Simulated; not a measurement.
## Simulated STM of Pd(111)-(2x2)-Ag, hcp site

Wanted: filled- and empty-state images of Pd(111)-(2x2)-Ag, hcp site.

Program: an electronic-structure code. Level of theory: plane-wave DFT, PBE, built-in PAW, in the first sound run; inputs show where later runs differ. Results are calculated unless marked as measured.

## Step 1: The starting structure

The cell holds 17 atoms: 16 Pd and 1 Ag. Cell: a = 5.501 Å, b = 5.501 Å, c = 26.160 Å, α = 90.0°, β = 90.0°, γ = 60.0°. Vacuum lies along c.

## Step 2: Relaxing the slab

The structure is relaxed first, because levels and dipoles at a surface follow the positions of the outer atoms.

input.yaml reads:

```yaml
crystal:
  lattice:
    - [5.5012907576, 0.0, 0.0]
    - [2.7506453788, 4.7642575497, 0.0]
    - [0.0, 0.0, 26.1597031024]
  atoms:
    - { symbol: Pd, position: [0.0, 0.0, 0.3249272351] }
    - { symbol: Pd, position: [0.0, 0.5, 0.3249272351] }
    - { symbol: Pd, position: [0.5, 0.0, 0.3249272351] }
    - { symbol: Pd, position: [0.5, 0.5, 0.3249272351] }
    - { symbol: Pd, position: [0.16666667, 0.16666667, 0.4107803711] }
    - { symbol: Pd, position: [0.16666667, 0.66666667, 0.4107803711] }
    - { symbol: Pd, position: [0.66666667, 0.16666667, 0.4107803711] }
    - { symbol: Pd, position: [0.66666667, 0.66666667, 0.4107803711] }
    - { symbol: Pd, position: [0.33333333, 0.33333333, 0.496633507] }
    - { symbol: Pd, position: [0.33333333, 0.83333333, 0.496633507] }
    - { symbol: Pd, position: [0.83333333, 0.33333333, 0.496633507] }
    - { symbol: Pd, position: [0.83333333, 0.83333333, 0.496633507] }
    - { symbol: Pd, position: [0.0, 0.0, 0.582486643] }
    - { symbol: Pd, position: [0.0, 0.5, 0.582486643] }
    - { symbol: Pd, position: [0.5, 0.0, 0.582486643] }
    - { symbol: Pd, position: [0.5, 0.5, 0.582486643] }
    - { symbol: Ag, position: [0.3333333333, 0.3333333333, 0.6750727649] }
kpoints:
  mp_grid: { grid: [6, 6, 1] }
hamiltonian:
  xc: pbe
scf:
  occupations: { method: fermi_dirac, width: 0.1 }
  convergence: { dr2_threshold: 1.0e-08 }
efield:
  axis: 3
  dipole_correction: true
  ramp_position: 0.97
  ramp_width: 0.06
relax:
  f_tol: 0.015
  max_steps: 90
  constraints: [{ sites: [0, 1, 2, 3, 4, 5, 6, 7] }]
output:
  write_potential: true
  write_density: true
  volumetric_format: npy
```

Run with:

```console
$ dft run input.yaml --threads 4 --pin off --max-ram 12288MiB --backend cpu --events-out ev --progress --plain --runs-dir out
```

Numbers of over 12 decimals in the logs are rounded to 6 here.

Output:

```text
Engine: dft, aarch64-unknown-linux-gnu
Pseudopotentials: kind: paw
Pseudopotential: Pd, paw, valence charge 18, recommended cutoff 420 eV (normal), Pd.paw
Pseudopotential: Ag, paw, valence charge 19, recommended cutoff 420 eV (normal), Ag.paw
Functional definition: PBE
  parameter kappa = 0.804
  parameter beta = 0.066725
  exchange = pbe_x(kappa = kappa, mu = beta*pi^2/3)
  correlation = pbe_c(beta = beta)
Crystal: 17 atoms, lattice volume = 685.634 Å³
Basis set: ecut = 420 eV, 13365 PW (Γ), exchange–correlation on 80×80×360 points (8 copies of the dense FFT grid, shifted against one another)
Bands: 185, of which v1, the nominal top of the filled ones, is band 154 counted from 1 (153 counted from 0)
Symmetry: 6 space group operations
Space group: P3m1 (ITA 156), of the structure as read, at distance tolerance 8.8e-5 Å
k-points: 7 of 36 (time reversal used)
Non-local potential: Pd, projectors of the file, l = 0: 2, l = 1: 2, l = 2: 2, l = 3: 1
Non-local potential: Ag, projectors of the file, l = 0: 3, l = 1: 2, l = 2: 2, l = 3: 1
PAW form: soft (Blöchl's): semilocal exchange-correlation on the pseudo side does not see the compensation charge
PAW one-centre angular grid: Pd, 590 points (default); XC on 64 Gauss nodes
PAW one-centre angular grid: Ag, 590 points (default); XC on 64 Gauss nodes
Initial density: superposition of atomic densities (neutral atoms: chi_scale 0, normalization atom), corrected by the library's trained network
Initial wavefunctions: pseudopotential atomic-orbital guess
Functional: x = pbe(κ = 0.804, μ = 0.219515), c = pbe(β = 0.066725)
SCF iter   1: F=—  HF=-119151.979192 eV  |F-HF|=—  |Δ(HF+E_count)|=         —  Δρ=9.98e-3  dr2=6.09e0  ethr=1.77e-3  p=0.264 e·Å  D=6.97e-2 V/Å  ΔV_dip=-1.82 eV  dr2_dipole=2.72e-5  V_vac-E_F(+/−)=3.06/4.89 eV  ⟨swp⟩=7.0  Hψ=5357  notcnv=0  defer=69
efield: sawtooth ramp at fractional position 0.9700 (set: `efield.ramp_position`, or a place that a band, a saddle search or an elastic batch's reference lends), width 0.0600; the density the first Hamiltonian is built on has a dipole p = 0.264 e·Å; the dipole correction subtracts the counter field D = 6.97e-2 V/Å, which shifts the + side's vacuum level by -1.82 eV against the − side's; the planar-averaged density in the ramp window peaks in size at 2.4e-5 e/Å³
preconditioner: auto → LDOS  [metal: Δε(μ)=0.010 eV  Ē_g=6.742 eV  σ=0.100 eV  W_gap=0.03  n_scr=150 (ndim 8)  ℏωp=18.5 eV  f_vac=0.580  D(μ)=33.93/eV (n_scr^D=330)  β→1.0]
SCF iter   2: F=—  HF=-119151.833670 eV  |F-HF|=—  |Δ(HF+E_count)|=   1.46e-1  Δρ=6.04e-3  dr2=5.60e-1  ethr=1.77e-3  p=0.239 e·Å  D=6.30e-2 V/Å  ΔV_dip=-1.65 eV  dr2_dipole=6.00e-4  V_vac-E_F(+/−)=3.59/5.24 eV  ⟨swp⟩=2.0  Hψ=1548  notcnv=0  defer=106
SCF iter   3: F=—  HF=-119151.823231 eV  |F-HF|=—  |Δ(HF+E_count)|=   1.04e-2  Δρ=2.19e-3  dr2=3.60e-1  ethr=1.82e-4  p=0.209 e·Å  D=5.52e-2 V/Å  ΔV_dip=-1.44 eV  dr2_dipole=1.20e-3  V_vac-E_F(+/−)=3.70/5.14 eV  ⟨swp⟩=2.1  Hψ=1871  notcnv=0  defer=109
SCF iter   4: F=—  HF=-119151.805604 eV  |F-HF|=—  |Δ(HF+E_count)|=   1.76e-2  Δρ=1.29e-3  dr2=2.47e-2  ethr=1.17e-4  p=0.215 e·Å  D=5.67e-2 V/Å  ΔV_dip=-1.48 eV  dr2_dipole=1.85e-3  V_vac-E_F(+/−)=3.76/5.24 eV  ⟨swp⟩=2.3  Hψ=1924  notcnv=0  defer=108
SCF iter   5: F=—  HF=-119151.805225 eV  |F-HF|=—  |Δ(HF+E_count)|=   3.79e-4  Δρ=3.69e-4  dr2=6.79e-3  ethr=8.03e-6  p=0.210 e·Å  D=5.53e-2 V/Å  ΔV_dip=-1.45 eV  dr2_dipole=9.69e-4  V_vac-E_F(+/−)=3.79/5.24 eV  ⟨swp⟩=2.0  Hψ=1825  notcnv=0  defer=108
SCF iter   6: F=—  HF=-119151.805349 eV  |F-HF|=—  |Δ(HF+E_count)|=   1.24e-4  Δρ=1.64e-4  dr2=9.13e-4  ethr=2.21e-6  p=0.209 e·Å  D=5.52e-2 V/Å  ΔV_dip=-1.44 eV  dr2_dipole=1.68e-4  V_vac-E_F(+/−)=3.79/5.24 eV  ⟨swp⟩=1.6  Hψ=1189  notcnv=0  defer=108
SCF iter   7: F=—  HF=-119151.805377 eV  |F-HF|=—  |Δ(HF+E_count)|=   2.80e-5  Δρ=7.08e-5  dr2=7.59e-5  ethr=2.97e-7  p=0.209 e·Å  D=5.51e-2 V/Å  ΔV_dip=-1.44 eV  dr2_dipole=1.11e-5  V_vac-E_F(+/−)=3.80/5.24 eV  ⟨swp⟩=1.9  Hψ=1350  notcnv=0  defer=106
SCF iter   8: F=—  HF=-119151.805336 eV  |F-HF|=—  |Δ(HF+E_count)|=   4.12e-5  Δρ=3.20e-5  dr2=1.27e-5  ethr=2.47e-8  p=0.209 e·Å  D=5.51e-2 V/Å  ΔV_dip=-1.44 eV  dr2_dipole=1.82e-7  V_vac-E_F(+/−)=3.80/5.24 eV  ⟨swp⟩=2.0  Hψ=1517  notcnv=0  defer=106
SCF iter   9: F=—  HF=-119151.805882 eV  |F-HF|=—  |Δ(HF+E_count)|=   5.46e-4  Δρ=1.59e-5  dr2=3.45e-6  ethr=4.15e-9  p=0.209 e·Å  D=5.51e-2 V/Å  ΔV_dip=-1.44 eV  dr2_dipole=1.00e-7  V_vac-E_F(+/−)=3.80/5.24 eV  ⟨swp⟩=2.1  Hψ=1956  notcnv=0  defer=106
SCF iter  10: F=—  HF=-119151.805882 eV  |F-HF|=—  |Δ(HF+E_count)|=   8.63e-8  Δρ=8.96e-6  dr2=1.10e-6  ethr=1.12e-9  p=0.209 e·Å  D=5.51e-2 V/Å  ΔV_dip=-1.44 eV  dr2_dipole=9.25e-9  V_vac-E_F(+/−)=3.80/5.24 eV  ⟨swp⟩=2.1  Hψ=1767  notcnv=0  defer=106
SCF iter  11: F=—  HF=-119151.805882 eV  |F-HF|=—  |Δ(HF+E_count)|=   1.37e-7  Δρ=3.71e-6  dr2=1.70e-7  ethr=3.60e-10  p=0.209 e·Å  D=5.51e-2 V/Å  ΔV_dip=-1.44 eV  dr2_dipole=3.44e-9  V_vac-E_F(+/−)=3.80/5.24 eV  ⟨swp⟩=2.0  Hψ=1829  notcnv=0  defer=106
SCF iter  12: F=—  HF=-119151.805882 eV  |F-HF|=—  |Δ(HF+E_count)|=   1.22e-7  Δρ=1.39e-6  dr2=2.32e-8  ethr=5.53e-11  p=0.209 e·Å  D=5.51e-2 V/Å  ΔV_dip=-1.44 eV  dr2_dipole=3.38e-10  V_vac-E_F(+/−)=3.80/5.24 eV  ⟨swp⟩=2.1  Hψ=1800  notcnv=0  defer=106
SCF iter  13: F=-119151.805882 eV  HF=-119151.805882 eV  |F-HF|=2.87e-8  |Δ(HF+E_count)|=   8.12e-8  Δρ=8.14e-7  dr2=8.65e-9  ethr=3.26e-12  p=0.209 e·Å  D=5.51e-2 V/Å  ΔV_dip=-1.44 eV  dr2_dipole=8.85e-11  V_vac-E_F(+/−)=3.80/5.24 eV  ⟨swp⟩=9.0  Hψ=8444  notcnv=0
SCF 1 converged in 13 iterations: F = -119151.805882 eV  dr2 = 8.65e-9
  greatest PAW one-centre occupation: 1.000 electrons in one spin orbital (limit 2), on the Ag atom at site 16 (counted from 0), in its partial waves of l = 0
relax step   1: F+E_penalty+E_count = -119151.80588240 eV  Δ(F+E_penalty+E_count) = +0.000e0 eV  max|allowed force component| = 1.001e0 eV/Å  Δτ_max = 0.0000 Å  (13 SCF iters, accepted)
Initial density: handed on by an earlier stage of this run
Initial wavefunctions: those handed on with the density
iter 1 solved again at ethr=2.15e-4 eV; its pass at ethr=3.10e-3 eV (dr2=6.62e-1 eV) is discarded
SCF iter   1: F=—  HF=-119152.157901 eV  |F-HF|=—  |Δ(HF+E_count)|=         —  Δρ=1.01e-2  dr2=6.60e-1  ethr=2.15e-4  p=0.209 e·Å  D=5.51e-2 V/Å  ΔV_dip=-1.44 eV  dr2_dipole=1.30e-3  V_vac-E_F(+/−)=3.82/5.26 eV  ⟨swp⟩=2.0  Hψ=4700  notcnv=0  defer=107
[...]
efield: sawtooth ramp at fractional position 0.9700 (set: `efield.ramp_position`, or a place that a band, a saddle search or an elastic batch's reference lends), width 0.0600; the density the first Hamiltonian is built on has a dipole p = 0.196 e·Å; the dipole correction subtracts the counter field D = 5.17e-2 V/Å, which shifts the + side's vacuum level by -1.35 eV against the − side's; the planar-averaged density in the ramp window peaks in size at 3.6e-6 e/Å³
preconditioner: auto → LDOS  [metal: Δε(μ)=0.012 eV  Ē_g=6.919 eV  σ=0.100 eV  W_gap=0.03  n_scr=150 (ndim 8)  ℏωp=18.5 eV  f_vac=0.579  D(μ)=33.20/eV (n_scr^D=318)  β→1.0]
SCF iter   2: F=—  HF=-119152.007861 eV  |F-HF|=—  |Δ(HF+E_count)|=   3.67e-5  Δρ=2.16e-4  dr2=7.03e-4  ethr=1.87e-7  p=0.197 e·Å  D=5.20e-2 V/Å  ΔV_dip=-1.36 eV  dr2_dipole=1.70e-5  V_vac-E_F(+/−)=3.88/5.24 eV  ⟨swp⟩=3.0  Hψ=2880  notcnv=0  defer=106
SCF iter   3: F=—  HF=-119152.007742 eV  |F-HF|=—  |Δ(HF+E_count)|=   1.19e-4  Δρ=7.48e-5  dr2=8.74e-5  ethr=1.87e-7  p=0.197 e·Å  D=5.19e-2 V/Å  ΔV_dip=-1.36 eV  dr2_dipole=1.01e-6  V_vac-E_F(+/−)=3.89/5.24 eV  ⟨swp⟩=2.0  Hψ=2267  notcnv=0  defer=106
SCF iter   4: F=—  HF=-119152.007732 eV  |F-HF|=—  |Δ(HF+E_count)|=   1.04e-5  Δρ=3.40e-5  dr2=1.42e-5  ethr=2.85e-8  p=0.197 e·Å  D=5.19e-2 V/Å  ΔV_dip=-1.36 eV  dr2_dipole=8.17e-7  V_vac-E_F(+/−)=3.89/5.24 eV  ⟨swp⟩=2.0  Hψ=1795  notcnv=0  defer=106
SCF iter   5: F=—  HF=-119152.008195 eV  |F-HF|=—  |Δ(HF+E_count)|=   4.63e-4  Δρ=1.56e-5  dr2=3.35e-6  ethr=4.63e-9  p=0.197 e·Å  D=5.20e-2 V/Å  ΔV_dip=-1.36 eV  dr2_dipole=5.78e-8  V_vac-E_F(+/−)=3.89/5.24 eV  ⟨swp⟩=2.0  Hψ=1821  notcnv=0  defer=106
SCF iter   6: F=—  HF=-119152.008196 eV  |F-HF|=—  |Δ(HF+E_count)|=   9.56e-7  Δρ=8.07e-6  dr2=9.69e-7  ethr=1.09e-9  p=0.197 e·Å  D=5.20e-2 V/Å  ΔV_dip=-1.36 eV  dr2_dipole=2.48e-8  V_vac-E_F(+/−)=3.88/5.24 eV  ⟨swp⟩=2.0  Hψ=1594  notcnv=0  defer=106
SCF iter   7: F=—  HF=-119152.008196 eV  |F-HF|=—  |Δ(HF+E_count)|=   1.99e-7  Δρ=2.08e-6  dr2=4.29e-8  ethr=3.16e-10  p=0.197 e·Å  D=5.20e-2 V/Å  ΔV_dip=-1.36 eV  dr2_dipole=8.29e-11  V_vac-E_F(+/−)=3.88/5.24 eV  ⟨swp⟩=2.0  Hψ=1705  notcnv=0  defer=106
SCF iter   8: F=—  HF=-119152.008196 eV  |F-HF|=—  |Δ(HF+E_count)|=   8.89e-8  Δρ=7.58e-7  dr2=1.03e-8  ethr=3.26e-12  p=0.197 e·Å  D=5.20e-2 V/Å  ΔV_dip=-1.36 eV  dr2_dipole=1.90e-9  V_vac-E_F(+/−)=3.88/5.24 eV  ⟨swp⟩=9.0  Hψ=8309  notcnv=0
SCF iter   9: F=-119152.008196 eV  HF=-119152.008196 eV  |F-HF|=4.13e-9  |Δ(HF+E_count)|=   3.85e-8  Δρ=3.51e-7  dr2=3.20e-9  ethr=3.26e-12  p=0.197 e·Å  D=5.20e-2 V/Å  ΔV_dip=-1.36 eV  dr2_dipole=5.66e-10  V_vac-E_F(+/−)=3.88/5.24 eV  ⟨swp⟩=8.0  Hψ=7032  notcnv=0
SCF 4 converged in 9 iterations: F = -119152.008196 eV  dr2 = 3.20e-9
relax step   4: F+E_penalty+E_count = -119152.00819637 eV  Δ(F+E_penalty+E_count) = -1.191e-3 eV  max|allowed force component| = 4.029e-3 eV/Å  Δτ_max = 0.0189 Å  (9 SCF iters, accepted)
NSCF: frozen V_eff on 7 k-points
the band table was solved once a step of the walk had ended and its energy, with any forces and stress, was formed, with the checks that follow a solve (6065 applications of the Hamiltonian). They found nothing against the state; the energy, forces and stress were not computed again (output.eigenvalues in the input reference)
WARN: The output density's exchange-correlation potential varies sharply where the density is thin. Do not read a vacuum level from v_tot or v_xc, or from such a field of the output density. On a cell that repeats whose density bears no net charge and no dipole along the vacuum's axis use v_es (v_loc + v_h of the components); under efield.dipole_correction with no amplitude use v_es + v_field, which holds any externa [...]
SCF converged after 9 iterations
Free energy (F): -119152.008196 eV
Harris-Foulkes:  -119152.008196 eV  (|F-HF|=4.13e-9)
Internal energy: -119150.943841 eV  (E = F + TS)
E sigma→0 (E₀):  -119151.476019 eV
Entropy (-TS):   -1.064356 eV (-62.609 meV/atom)
Fermi energy:    4.342561 eV
Dipole field:    D = 0.051950 V/Å  (p = 0.196843 e·Å, saw-weighted, corrected)
Work function:   Φ+ = 3.8850 eV   Φ− = 5.2440 eV
Levels:          The Fermi level and band energies are counted from a zero that moves with the ramp; work functions are not
--- Per-component energies (eV) ---
  E_band       = -7035.291123
  E_kinetic    = 8742.244059
  E_local      = -586178.148479  (includes V_loc(G=0)·N_el)
  E_nonlocal   = 3560.221155
  E_hartree    = 288063.177331
  E_xc         = -2875.293638
  E_vxc        = -3608.897463  (∫ρ·V_xc dr)
  E_paw        = -63910.415638  (= ΣΔE_a)
  E_vpaw       = -5690.147246  (= ΣTr[D̂ρ^β])
  E_aug_tail   = 0.003865  (compensation charges beyond the density's cutoff)
  E_efield     = 0.005113  (sawtooth field / dipole correction)
  E_vefield    = 13.072011  (∫n·V_field dr)
  E_ewald      = 233447.262392
  E_smearing   = -1.064356  (= −TS)
  E_closure    = -0.000000  (closes the sum)
  Σ components = -119152.008196   (vs F -119152.008196, Δ=0.00e0)
--- Forces (eV/Å), atoms counted from 1 ---
  atom   1  Pd    -0.00000000     0.00000000    -0.30971806
  atom   2  Pd    -0.00635631     0.00366982    -0.30530615
  atom   3  Pd    -0.00000000    -0.00733964    -0.30530615
  atom   4  Pd     0.00635631     0.00366982    -0.30530615
  atom   5  Pd    -0.01179958    -0.00681249     0.27958669
  atom   6  Pd     0.00000000     0.01362498     0.27958669
  atom   7  Pd     0.01179958    -0.00681249     0.27958669
  atom   8  Pd     0.00000000    -0.00000000     0.38688111
  atom   9  Pd    -0.00000000     0.00000000     0.00318186
  atom  10  Pd    -0.00067402     0.00038915     0.00003798
  atom  11  Pd    -0.00000000    -0.00077829     0.00003798
  atom  12  Pd     0.00067402     0.00038915     0.00003798
  atom  13  Pd     0.00000000     0.00000000     0.00074331
  atom  14  Pd     0.00348939    -0.00201460    -0.00059070
  atom  15  Pd    -0.00000000     0.00402920    -0.00059070
  atom  16  Pd    -0.00348939    -0.00201460    -0.00059070
  atom  17  Ag    -0.00000000     0.00000000    -0.00226669
  max |Σ_I F_I| component: 5.01e-6 eV/Å
--- Band table (eV; the first three rows and the last of 7) ---
  k-point 0: bands = [... 150 lower, 4.5022, 4.6407, 4.6615, 4.6615, 4.6834, 4.6863, 4.6863, 5.2968, ... 27 higher]
  k-point 1: bands = [... 150 lower, 4.3748, 4.3779, 4.4503, 4.4999, 4.5193, 4.5230, 4.6080, 5.1153, ... 27 higher]
  k-point 2: bands = [... 150 lower, 4.1074, 4.2426, 4.2569, 4.2953, 4.3070, 4.3080, 4.5026, 4.5028, ... 27 higher]
  k-point 6: bands = [... 150 lower, 4.0962, 4.1033, 4.1056, 4.1063, 4.1656, 4.1694, 4.1713, 4.2357, ... 27 higher]
--- Relaxed structure (4 steps of the walk, 4 accepted, 0 SCFs on fresh bases) ---
  F+E_penalty+E_count = -119152.00819637 eV   max|allowed force component| = 4.029e-3 eV/Å
  atoms:
    - { symbol: Pd, position: [1.5238355240040244e-17, 1.523835524004024e-17, 0.3249272351] }
    - { symbol: Pd, position: [0.0, 0.500000, 0.3249272351] }
    - { symbol: Pd, position: [0.500000, 1.523835524004024e-17, 0.3249272351] }
    - { symbol: Pd, position: [0.5, 0.500000, 0.3249272351] }
    - { symbol: Pd, position: [0.166667, 0.166667, 0.4107803711] }
    - { symbol: Pd, position: [0.166667, 0.666667, 0.4107803711] }
    - { symbol: Pd, position: [0.666667, 0.166667, 0.4107803711] }
    - { symbol: Pd, position: [0.666667, 0.666667, 0.4107803711] }
    - { symbol: Pd, position: [0.333333, 0.333333, 0.498638] }
    - { symbol: Pd, position: [0.332778, 0.833611, 0.498753] }
    - { symbol: Pd, position: [0.833611, 0.332778, 0.498753] }
    - { symbol: Pd, position: [0.833611, 0.833611, 0.498753] }
    - { symbol: Pd, position: [1.9835014703506314e-17, 1.5238355240040244e-17, 0.588338] }
    - { symbol: Pd, position: [-0.00449442, 0.502247, 0.586692] }
    - { symbol: Pd, position: [0.502247, -0.00449442, 0.586692] }
    - { symbol: Pd, position: [0.502247, 0.502247, 0.586692] }
    - { symbol: Ag, position: [0.333333, 0.333333, 0.670429] }
```

It took 93 s on 4 threads of Arm Neoverse V2, shared host; peak memory 2.8 GiB.

Step by step:

```csv
step,energy less that of the first step (eV),largest force component (eV/Å)
1,0.0000,1.0005
2,-0.1925,0.2080
3,-0.2011,0.1252
4,-0.2023,0.0040
```

Forces are held to the 6 operations that the run works with; a distortion that breaks them can't arise in this run.

The atoms that moved most (Å):

```csv
atom,dx,dy,dz,length
Pd13,0.000,0.000,0.153,0.153
Ag17,0.000,0.000,-0.121,0.121
Pd16,0.019,0.011,0.110,0.112
Pd14,-0.019,0.011,0.110,0.112
Pd15,0.000,-0.021,0.110,0.112
Pd12,0.002,0.001,0.055,0.056
Pd11,0.000,-0.003,0.055,0.056
Pd10,-0.002,0.001,0.055,0.056
```

This step gave:

- energy at zero smearing: -119151.4760 eV
- work function, upper face: 3.885 eV
- work function, lower face: 5.244 eV
- dipole along the normal: 0.1968 e·Å
- step between the vacuum levels: -1.359 eV

The relaxation took 4 steps and lowered the energy by 0.20 eV; the largest force on the free atoms ends at 0.0040 eV/Å.

The work function of the upper face is 3.89 eV.

(Continued in part 2 of 3.)

[Logs are printed without paths, hosts, clocks, repeated set-up lines and the standing remarks that a program may print on its own settings, such as how far it seeks lower states.]

[Hosts, paths, dates, database ids (printed as entryN), source tags and the programs' standing remarks are cut or masked in the printed files.]
